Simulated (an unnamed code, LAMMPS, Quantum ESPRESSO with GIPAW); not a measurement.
# From local structure to NMR parameters in P6Al4Li2O22

The model is an aluminophosphate glass of 34 atoms, P6Al4Li2O22, relaxed by DFT.

```
P Al Li O
1.0
     7.50983    0.00000    0.00000
     0.00000    7.50983    0.00000
     0.00000    0.00000    7.50983
P Al Li O
6 4 2 22
Direct
  0.21782 0.97793 0.75904
  0.91037 0.42833 0.37471
  0.60226 0.55316 0.60136
  0.38699 0.49023 0.10129
  0.93849 0.77847 0.21696
  0.81937 0.10217 0.79633
  0.34313 0.90140 0.14348
  0.77931 0.47106 0.97157
  0.62904 0.94296 0.44309
  0.29327 0.29566 0.47889
  0.23105 0.56526 0.75784
  0.62536 0.15978 0.12865
  0.24446 0.79232 0.69527
  0.72753 0.42487 0.48088
  0.56338 0.39627 0.04160
  0.81001 0.91265 0.29469
  0.28874 0.11562 0.62439
  0.86503 0.30030 0.82654
  0.69237 0.59225 0.77543
  0.42884 0.44458 0.61747
  0.05380 0.33578 0.48299
  0.57332 0.72281 0.49683
  0.71873 0.02352 0.94788
  0.30467 0.01711 0.94114
  0.43956 0.68816 0.13288
  0.34236 0.39731 0.27964
  0.23396 0.47181 0.97531
  0.11848 0.86416 0.19956
  0.00737 0.00418 0.77481
  0.96604 0.63116 0.37370
  0.72462 0.07326 0.61388
  0.46628 0.03162 0.29833
  0.87399 0.67724 0.05499
  0.87228 0.35471 0.19230
```

Atoms are numbered through the whole cell, in this order.

```
atom  surroundings         further  mean bond (Å)  bridge angle (°)
  P1            Q3  next 2 Al, 1 P          1.542               152
  P2            Q4  next 2 Al, 2 P          1.548               135
  P3            Q4  next 3 Al, 1 P          1.544               142
  P4            Q3       next 3 Al          1.541               152
  P5            Q4  next 3 Al, 1 P          1.539               145
  P6            Q3  next 2 Al, 1 P          1.548               149
 Al7         Al[4]  next 1 Al, 3 P          1.768               141
 Al8         Al[5]        next 5 P          1.852               137
 Al9         Al[4]  next 1 Al, 3 P          1.764               144
Al10         Al[4]        next 4 P          1.780               154
Li11         Li[3]               -          1.861                 -
Li12         Li[4]               -          2.048                 -
```

Estimate the calculated NMR parameters of the sites listed (PBEsol; shieldings by GIPAW, field gradients by a separate PAW run).

σ_iso is given with the printed shape term taken off. C_Q is for 7Li and 27Al.

```
atom  σ_iso (ppm)  span (ppm)  C_Q (MHz)   η_Q
  P1        323.0       184.3          -     -
  P2        310.5       178.3          -     -
  P3        315.4       156.8          -     -
  P4        299.7       138.1          -     -
  P5        320.8       152.6          -     -
  P6        312.6       184.3          -     -
 Al7        502.3        60.3       7.60  0.54
 Al8        535.2        69.9      -5.44  0.35
 Al9        508.5        77.8      -7.60  0.70
Al10        530.4        62.6     -18.53  0.72
Li11        80.06        15.0      0.353  0.67
Li12        80.48        10.8     -0.240  0.67
```

The mean 31P shift (read from the shieldings) falls with the number of bridging anions, by 4 ppm per bridge from Q3 to Q4, the order on which Qn assignments rest, though the sites also differ in their next neighbours, which move the shift too. Higher coordination shields Al: the mean shift (read from the shieldings) drops by 22 ppm for each further neighbour, judged on single atoms in some classes. A cell this small, quenched at 50 K/ps, samples local units but gives no reliable shares of them. Strain and the lack of motion tend to raise the couplings of tetrahedral and modifier sites above measured ones. The cell's shape was held, which leaves principal stresses that differ by up to 6.6 GPa. In tests on four oxide crystals this set-up gave field gradients 4 to 9 % above those of a second PAW code at oxygen, and 6 % below at Al in corundum. The response used a single k-point, (¼, ¼, ¼). In tests on three oxide cells of about 25 atoms that left errors of 1 to 3.5 ppm on Si and Al, under 1 ppm on B, Li and H and 5 to 12 ppm on O (r.m.s., against a shifted 2×2×2 mesh); other nuclei were not tested. Spans missed by up to 10 ppm on Si and Al and by tens of ppm on O, so none are given for anions.

Wall times in the study that this comes from, which may hold more runs than are used here (LiAl2P3O11, 34 atoms), on shared hosts:

| program | run | level | k-mesh | cutoff | hardware | wall time |
| --- | --- | --- | --- | --- | --- | --- |
| LAMMPS | dynamics of 62196 steps in all | – | – | – | 1 thread of Intel Xeon at 2.80GHz (Skylake/Cascade Lake) | – |
| unnamed code | relaxation of atoms | PBEsol | 1×1×1 | 420 eV | 4 threads of Arm Neoverse V1 | 31 s |
| unnamed code | SCF and fields at the nuclei | PBEsol | 2×2×2 | 420 eV | 2 threads of Intel Xeon at 2.30GHz | 16 s |
| Quantum ESPRESSO's pw.x | SCF | PBEsol | 1×1×1 | 50 Ry | 4 MPI ranks of Arm Neoverse V1 | – |
| Quantum ESPRESSO's gipaw.x | NMR shieldings | PBEsol | 1×1×1 | 50 Ry | 4 MPI ranks of Arm Neoverse V1 | – |

Each time is that of one step. Some steps read the files of earlier runs, which need not all be listed here.

[Logs are printed without paths, hosts, clocks, repeated set-up lines and the standing remarks that a program may print on its own settings, such as how far it seeks lower states.]

[Hosts, paths, dates, database ids (printed as entryN), source tags and the programs' standing remarks are cut or masked in the printed files.]

[Where a shifted k mesh is named, it is that of the shielding runs; field gradients and relaxations by the unnamed code can have run on the unshifted mesh.]

[This study's Quantum ESPRESSO runs used a patched development version (8.0dev).]
